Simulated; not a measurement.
# SiC/AlN/ZrB2: a contact from a semiconductor to a metal, part 3 of 5

Aim: where the metal's Fermi level sits in the semiconductor's gap in SiC/AlN/ZrB2, and what the stack passes. The semiconductor is SiC zinc blende(111), undoped, with its far face capped by hydrogen, and the metal is ZrB2 AlB2(0001), with AlN zinc blende(111) between them (whole bilayers). After relaxation the nearest pair at the metal is Zr–Al at 3.28 Å, at a slant. The common net has a side of 3.104 Å, which strains the semiconductor by +0.2 %, the layer between by -0.2 % and the metal by -2.4 %, against typed lattice constants near PBE's. The first steps treat the bulk crystals alone.

PBE DFT, plane waves, PAW files (the session's first sound run).

So far. Step 4 (Relaxing the interfaces): The largest force component on a free atom ends at 0.017 eV/Å. At one or more of this run's solves the program warned of density in the dipole ramp over its bound, where dipole, forces and levels can be off.

### 5. The contact's transmission, atomic planes in the barrier 4, gap between the electrodes 7.84 Å

This step: PBE DFT, plane waves, PAW files; ballistic transmission by layer matching between semi-infinite leads.

System of this step: SiC/AlN/ZrB2. The cell holds 37 atoms: 7 C, 7 Si, 2 N, 2 Al, 6 Zr, 12 B and 1 H. Cell: a = 3.104 Å, b = 3.104 Å, c = 58.385 Å, α = 90.0°, β = 90.0°, γ = 120.0°. Regions: left electrode, 14 atoms (7 C and 7 Si); barrier, 4 atoms (2 N and 2 Al); right electrode, 18 atoms (6 Zr and 12 B). Vacuum lies along c.

The semiconductor is one lead and the metal the other. The lead's open channels mark its band edges against the Fermi level.

File input.yaml:

```yaml
crystal:
  lattice:
    - [3.104, 0.0, 0.0]
    - [-1.552, 2.6881428533, 0.0]
    - [0.0, 0.0, 58.3850410407]
  atoms:
    - { symbol: C, position: [0.66666667, 0.33333333, 0.1387341664] }
    - { symbol: Si, position: [0.0, 0.0, 0.149534894] }
    - { symbol: C, position: [0.0, 0.0, 0.1820241461] }
    - { symbol: Si, position: [0.33333333, 0.66666667, 0.1928248736] }
    - { symbol: C, position: [0.33333333, 0.66666667, 0.2253141258] }
    - { symbol: Si, position: [0.66666667, 0.33333333, 0.2361148533] }
    - { symbol: C, position: [0.66666667, 0.33333333, 0.2686041055] }
    - { symbol: Si, position: [0.0, 0.0, 0.279404833] }
    - { symbol: C, position: [0.0, 0.0, 0.3118940851] }
    - { symbol: Si, position: [0.33333333, 0.66666667, 0.3226948127] }
    - { symbol: C, position: [0.33333333, 0.66666667, 0.3551840648] }
    - { symbol: Si, position: [0.66666667, 0.33333333, 0.3659847924] }
    - { symbol: C, position: [0.66666667, 0.33333333, 0.3986912507] }
    - { symbol: Si, position: [0.0, 0.0, 0.4089196413] }
    - { symbol: "N", position: [0.0, 0.0, 0.4397355441] }
    - { symbol: Al, position: [0.33333333, 0.66666667, 0.4516948506] }
    - { symbol: "N", position: [0.33333333, 0.66666667, 0.4834424705] }
    - { symbol: Al, position: [0.66666667, 0.33333333, 0.496274066] }
    - { symbol: Zr, position: [0.0, 0.0, 0.5432837122] }
    - { symbol: B, position: [0.33333333, 0.66666667, 0.5730448488] }
    - { symbol: B, position: [0.66666667, 0.33333333, 0.5730824812] }
    - { symbol: Zr, position: [0.0, 0.0, 0.6038053377] }
    - { symbol: B, position: [0.33333333, 0.66666667, 0.634505442] }
    - { symbol: B, position: [0.66666667, 0.33333333, 0.634505442] }
    - { symbol: Zr, position: [0.0, 0.0, 0.6652055462] }
    - { symbol: B, position: [0.33333333, 0.66666667, 0.6959056505] }
    - { symbol: B, position: [0.66666667, 0.33333333, 0.6959056505] }
    - { symbol: Zr, position: [0.0, 0.0, 0.7266057547] }
    - { symbol: B, position: [0.33333333, 0.66666667, 0.7573058589] }
    - { symbol: B, position: [0.66666667, 0.33333333, 0.7573058589] }
    - { symbol: Zr, position: [0.0, 0.0, 0.7880059632] }
    - { symbol: B, position: [0.33333333, 0.66666667, 0.8187060674] }
    - { symbol: B, position: [0.66666667, 0.33333333, 0.8187060674] }
    - { symbol: Zr, position: [0.0, 0.0, 0.8494061717] }
    - { symbol: B, position: [0.33333333, 0.66666667, 0.8801062759] }
    - { symbol: B, position: [0.66666667, 0.33333333, 0.8801062759] }
    - { symbol: H, position: [0.66666667, 0.33333333, 0.1198937241] }
kpoints:
  mp_grid: { grid: [12, 12, 1] }
scf:
  occupations: { method: fermi_dirac, width: 0.1 }
  max_iter: 150
hamiltonian:
  xc: pbe
efield:
  axis: 3
  dipole_correction: true
output:
  transmission:
    kmesh: [18, 18]
    e_range: [-2.5, 2.5]
    de: 0.05
    leads: [[5, 7], [27, 30]]
  dos: { projected: true, e_range: [-6, 5], de: 0.05 }
  write_potential: true
  write_density: true
  volumetric_format: npy
  elf: true
```

On the command line:

```sh
> dft run input.yaml --threads 4 --pin off --max-ram 16384MiB --backend cpu --events-out ev --progress --plain --runs-dir out
```

Numbers of over 12 decimals in the logs are rounded to 6 here.

Log:

```text
[...]
Crystal: 37 atoms, lattice volume = 487.165 Å³
Basis set: ecut = 420 eV, 9483 PW (Γ)
Bands: 128, of which v1, the nominal top of the filled ones, is band 91 counted from 1 (90 counted from 0)
Symmetry: 6 space group operations
[...]
k-points: 19 of 144 (time reversal used)
[...]
SCF iter   1: F=—  HF=-35063.413649 eV  |F-HF|=—  |Δ(HF+E_count)|=         —  Δρ=1.07e-2  dr2=1.29e2  ethr=1.77e-3  p=-0.080 e·Å  D=-2.99e-2 V/Å  ΔV_dip=1.75 eV  dr2_dipole=1.93e2  V_vac-E_F(+/−)=5.85/4.08 eV  ⟨swp⟩=8.9  Hψ=12845  notcnv=0  defer=248
[...]
SCF iter  15: F=-35062.595961 eV  HF=-35062.595961 eV  |F-HF|=2.27e-8  |Δ(HF+E_count)|=   9.73e-9  Δρ=1.57e-6  dr2=4.19e-8  ethr=5.52e-11  p=-0.157 e·Å  D=-5.84e-2 V/Å  ΔV_dip=3.41 eV  dr2_dipole=2.81e-9  V_vac-E_F(+/−)=6.16/2.76 eV  ⟨swp⟩=29.7  Hψ=14399  notcnv=0
[...]
SCF 1 converged in 15 iterations: F = -35062.595961 eV  dr2 = 4.19e-8
[...]
transmission: 178 of 1776 steps passed
transmission: 358 of 1776 steps passed
[...]
transmission: 1776 of 1776 steps passed
WARN: The output density's exchange-correlation potential varies sharply where the density is thin. Do not read a vacuum level from v_tot or v_xc, or from such a field of the output density. On a cell that repeats whose density bears no net charge and no dipole along the vacuum's axis use v_es (v_loc + v_h of the components); under efield.dipole_correction with no amplitude use v_es + v_field, which holds any externa [...]
SCF converged after 15 iterations
Free energy (F): -35062.595961 eV
[...]
Internal energy: -35062.452817 eV  (E = F + TS)
E sigma→0 (E₀):  -35062.524389 eV
Entropy (-TS):   -0.143144 eV (-3.869 meV/atom)
Fermi energy:    9.026662 eV
Dipole field:    D = -0.058440 V/Å  (p = -0.157336 e·Å, saw-weighted, corrected)
Work function:   Φ+ = 6.1653 eV (in doubt: plateau slope 1.5e-2 eV/Å)   Φ− = 2.7547 eV
[...]
--- Band table (eV; the first three rows and the last of 19) ---
  k-point 0: bands = [... 87 lower, 9.2493, 9.3839, 9.9418, 9.9418, 10.0090, 10.1376, 10.1376, 10.2706, ... 33 higher]
  k-point 1: bands = [... 87 lower, 8.9469, 9.2014, 9.5287, 9.8228, 9.9826, 10.1966, 10.2306, 10.4503, ... 33 higher]
  k-point 2: bands = [... 87 lower, 8.4921, 8.5395, 8.6529, 9.3362, 9.7702, 10.4274, 10.4966, 10.6984, ... 33 higher]
  k-point 18: bands = [... 87 lower, 6.7043, 8.0573, 9.0148, 9.3141, 9.3141, 10.3541, 10.9188, 10.9570, ... 33 higher]
--- Transmission ---
  basis      : 73 plane waves across, 48 finite elements along
  points     : 37, standing for a mesh of 18 x 18
  energies   : 101 from -2.500000 to 2.500000 eV about the Fermi level, 0.050000 eV apart; the leads are filled to 0.000000 eV, and channels, transmission and decay are at 0.000000 eV
  crystal 0  : C1Si1, at the sites [5, 7], period 2.5275 Å, over 15.16 Å; its Hamiltonian steps by up to 108.0 meV: too much for a lead, lay more layers or, if its atoms are ordered, name the step of that order
    offset         : up to 0.0000 Å between an atom of the period and one for which it stands
    channels       : 2.777778e-2 a spin
    conductance    : none, the energies end too early or step too widely for 300 K: set another output.transmission.e_range or a lower de, or, where they end at an eighth of basis.ecutwfc, a higher one
    slowest decay  : 0.0764 /Å at (0.4444, 0.0556)
  crystal 1  : Zr1B2, at the sites [27, 30], period 3.5849 Å, over 20.31 Å; its Hamiltonian steps by up to 147.2 meV: too much for a lead, lay more layers or, if its atoms are ordered, name the step of that order
[...]
channels       : 2.067901e-1 a spin
[...]
slowest decay  : 0.0255 /Å at (0.2222, 0.2222)
  junction   : crystal 0 to crystal 1, 16.95 to 40.83 Å
    transmission   : 0.000000e0 a spin
[...]
```

It took 2.5 min on 4 threads of Arm Neoverse V2, shared host; peak memory 2.5 GiB; 9.5 min of CPU time.

Reading the cycles: dr2 is the Hartree energy of the density residual (eV), the measure of convergence; HF is the Harris–Foulkes estimate of the energy, which meets the free energy F at convergence.

Numbers from this step:

```yaml
free_energy: -35062.5960 eV
fermi_energy: 9.027 eV
level_to_which_the_leads_are_filled: 0 eV from the Fermi level
transmission_at_the_fermi_level_a_spin_zone_mean: 0
channels_of_the_lower_lead: 0.02778
channels_of_the_upper_lead: 0.2068
potential_step_in_the_lower_lead: 108 meV
potential_step_in_the_upper_lead: 147.2 meV
```

One spin. Table of transmission, zone mean by energy, zero at the Fermi level:

```csv
energy (eV),"transmission, zone mean"
-2.400,0.00880
-2.300,0.0179
-2.200,0.00402
-2.000,0.00734
-1.800,0.0104
-1.650,0.0130
-1.600,0.00992
-1.400,0
-1.200,0
-1.000,0
-0.800,0
-0.600,0
-0.400,0
-0.200,0
0.000,0
0.200,0
0.400,0
0.600,3.4e-4
0.800,9.4e-4
1.000,0.0273
1.200,0.0208
1.400,0.0137
1.600,0.0163
1.800,0.0413
2.000,0.0503
2.200,0.0562
2.400,0.0863
2.450,0.112
```

One spin. Open channels, zone mean against energy, zero at the Fermi level:

| energy (eV) | lower lead | upper lead |
| --- | --- | --- |
| -2.400 | 0.824 | 0.809 |
| -2.200 | 0.620 | 1 |
| -2.000 | 0.472 | 0.926 |
| -1.800 | 0.287 | 0.778 |
| -1.600 | 0.102 | 0.731 |
| -1.400 | 0 | 0.824 |
| -1.200 | 0 | 0.639 |
| -1.000 | 0 | 0.472 |
| -0.800 | 0 | 0.546 |
| -0.600 | 0 | 0.318 |
| -0.400 | 0 | 0.225 |
| -0.200 | 0 | 0.299 |
| 0.000 | 0.0278 | 0.207 |
| 0.200 | 0.0648 | 0.410 |
| 0.400 | 0.120 | 0.522 |
| 0.600 | 0.176 | 0.707 |
| 0.800 | 0.213 | 0.762 |
| 1.000 | 0.306 | 0.886 |
| 1.200 | 0.343 | 1.07 |
| 1.400 | 0.361 | 1.26 |
| 1.600 | 0.472 | 1.40 |
| 1.800 | 0.528 | 1.67 |
| 2.000 | 0.602 | 1.64 |
| 2.200 | 0.639 | 1.65 |
| 2.400 | 0.843 | 1.68 |

Projected DOS an atom over height of the atomic layer and energy from the Fermi level. Layers: H C Si C Si C Si C Si C Si C Si C Si N Al N Al Zr B2 Zr B2 Zr B2 Zr B2 Zr B2 Zr B2; projections on atoms miss part of the total, and the computed bands can run out at the top of the range; a column is the mean of 2 neighbouring layers, the last of those left over.

Values in states/eV, 22 rows by 16 columns, each cell a mean:
```
0.17 0.34 0.26 0.23 0.24 0.23 0.22 0.19 0.17 0.73 0.78 0.78 0.84 0.86 0.70 0.16
0.17 0.30 0.26 0.29 0.28 0.29 0.28 0.22 0.21 0.76 0.80 0.71 0.74 0.65 0.60 0.16
0.20 0.35 0.32 0.30 0.30 0.31 0.39 0.38 0.29 0.72 0.60 0.60 0.56 0.63 0.65 0.20
0.18 0.28 0.34 0.38 0.39 0.35 0.32 0.32 0.35 0.67 0.52 0.56 0.58 0.47 0.55 0.19
0.14 0.16 0.16 0.15 0.17 0.21 0.27 0.30 0.27 0.51 0.54 0.58 0.57 0.60 0.47 0.18
0.10 0.12 0.14 0.15 0.14 0.13 0.13 0.14 0.10 0.41 0.45 0.47 0.42 0.48 0.40 0.13
0.03 0.09 0.12 0.10 0.12 0.16 0.16 0.17 0.08 0.38 0.45 0.45 0.46 0.47 0.35 0.12
0.01 0.05 0.09 0.09 0.08 0.09 0.09 0.10 0.07 0.52 0.37 0.45 0.49 0.34 0.24 0.10
0.01 0.02 0.05 0.06 0.05 0.06 0.07 0.08 0.13 0.96 0.23 0.20 0.17 0.14 0.14 0.07
0.00 0.00 0.01 0.02 0.03 0.04 0.05 0.05 0.05 0.28 0.11 0.10 0.11 0.13 0.26 0.32
0.00 0.00 0.00 0.00 0.00 0.01 0.01 0.01 0.02 0.32 0.11 0.11 0.12 0.16 0.43 0.88
0.00 0.00 0.00 0.00 0.00 0.00 0.00 0.01 0.10 0.86 0.24 0.19 0.17 0.19 0.19 0.38
0.02 0.01 0.00 0.00 0.00 0.00 0.00 0.01 0.10 0.54 0.31 0.28 0.32 0.36 0.32 0.62
0.17 0.13 0.12 0.11 0.08 0.04 0.01 0.02 0.17 0.70 0.50 0.47 0.46 0.43 0.31 0.18
0.25 0.30 0.35 0.35 0.30 0.20 0.08 0.02 0.12 0.44 0.65 0.68 0.63 0.67 0.86 0.58
0.34 0.53 0.56 0.52 0.50 0.43 0.27 0.10 0.43 0.20 0.41 0.46 0.50 0.47 0.53 0.39
0.34 0.57 0.53 0.46 0.53 0.56 0.48 0.23 0.67 0.32 0.66 0.69 0.67 0.75 0.57 0.35
0.32 0.64 0.48 0.57 0.51 0.56 0.61 0.38 0.44 0.27 0.60 0.60 0.62 0.52 0.39 0.27
0.34 0.61 0.53 0.57 0.56 0.51 0.60 0.73 0.70 0.26 0.43 0.40 0.39 0.39 0.36 0.15
0.31 0.47 0.53 0.49 0.52 0.54 0.51 0.66 0.68 0.25 0.34 0.35 0.36 0.35 0.33 0.19
0.35 0.37 0.42 0.36 0.39 0.44 0.47 0.70 0.38 0.17 0.26 0.25 0.25 0.24 0.25 0.25
0.39 0.32 0.35 0.38 0.39 0.36 0.41 0.60 0.39 0.22 0.22 0.21 0.22 0.22 0.23 0.33
```
Columns: height of the atomic layer (Å) from 7.55 to 51.4 (not evenly spaced); rows upwards: energy from the Fermi level (eV) from -6 to 5.

ELF in the ca plane at fractional y = 0.333, with atoms of C and Si and Al and B and H within 0.2 Å of it. It is the smooth field of the valence electrons, not physical close to the nuclei.

Values, 5 rows by 16 columns, each cell a mean:
```
0.69 0.76 0.26 0.27 0.20 0.25 0.32 0.47 0.60 0.22 0.48 0.59 0.38 0.25 0.59 0.58
0.76 0.42 0.25 0.05 0.07 0.12 0.06 0.48 0.84 0.41 0.57 0.17 0.56 0.45 0.36 0.41
0.69 0.75 0.26 0.25 0.19 0.25 0.32 0.47 0.61 0.22 0.49 0.58 0.38 0.26 0.58 0.58
0.26 0.57 0.32 0.72 0.42 0.46 0.64 0.30 0.23 0.34 0.31 0.59 0.26 0.29 0.49 0.45
0.24 0.56 0.33 0.72 0.42 0.46 0.65 0.30 0.22 0.37 0.30 0.59 0.26 0.31 0.49 0.45
```
Columns run along c (16.0 Å, from fractional 0.38 to 0.66 of the cell), rows up along a (3.1 Å). Atoms in or near the plane, at fractional coordinates: C at (0.40, 0.67), Al at (0.50, 0.67), B at (0.57, 0.67), B at (0.63, 0.67).

Electrostatic potential energy in the ca plane at fractional y = 0.333, with atoms of C and Si and Al and B and H within 0.2 Å of it. With pseudopotentials it is smooth inside the atoms' cores, unlike the true potential.

Values in eV, 5 rows by 16 columns, each cell a mean:
```
  9   8   7   7  -5   2   9   5   2  -5   6   6  -7   3   5   4
 10  10   9   3  -1  -1  11   9  -9 -22   8   8 -24  -6   9  -3
 10   8   7   7  -5   2   9   6   1  -6   6   6  -7   2   5   4
  7   3   3   9   6   9   5  -5   5   6  -2  -1   6   5  -6   4
  6   3   3   9   7   9   5  -6   5   6  -2  -1   6   5  -6   4
```
Columns run along c (16.0 Å, from fractional 0.42 to 0.70 of the cell; values clipped at the 3rd and 97th percentile), rows up along a (3.1 Å). Atoms in or near the plane, at fractional coordinates: Al at (0.50, 0.67), B at (0.57, 0.67), B at (0.63, 0.67).

Valence density in the ca plane at fractional y = 0.333, with atoms of C and Si and Al and B and H within 0.2 Å of it. It is the smooth field of the valence electrons, not physical close to the nuclei.

Ten even steps from '0' (0.1 e/Å³) to '9' (1.8 e/Å³), each cell a mean:
```
12344200001000001100000001111233211111123321
35896200000000000000010000011233321001133332
47997300000000000000010000011322321001132232
34786200000000000000000000011233321001123331
11343100011000001110000001111223211111122321
00111100122100012210000012321122111332112211
00011101233210012210000013531112112453111211
00122100122100011210000012321122111332112211
```
Columns run along c (16.0 Å, from fractional 0.38 to 0.66 of the cell), rows up along a (3.1 Å). Atoms in or near the plane, at fractional coordinates: C at (0.40, 0.67), Al at (0.50, 0.67), B at (0.57, 0.67), B at (0.63, 0.67).

The semiconductor's channels close between -1.55 and -0.10 eV. In the worse lead the potential repeats within 147 meV, which the program flags as too much for a lead, so the metal lead, which has this step, is on the short side. At one or more of this run's solves the program warned of density in the dipole ramp over its bound, where dipole, forces and levels can be off.

(Continued in part 4 of 5.)

[Logs are printed without paths, hosts, clocks, repeated set-up lines and the standing remarks that a program may print on its own settings, such as how far it seeks lower states.]

[Hosts, paths, dates, database ids (printed as entryN), source tags and the programs' standing remarks are cut or masked in the printed files.]
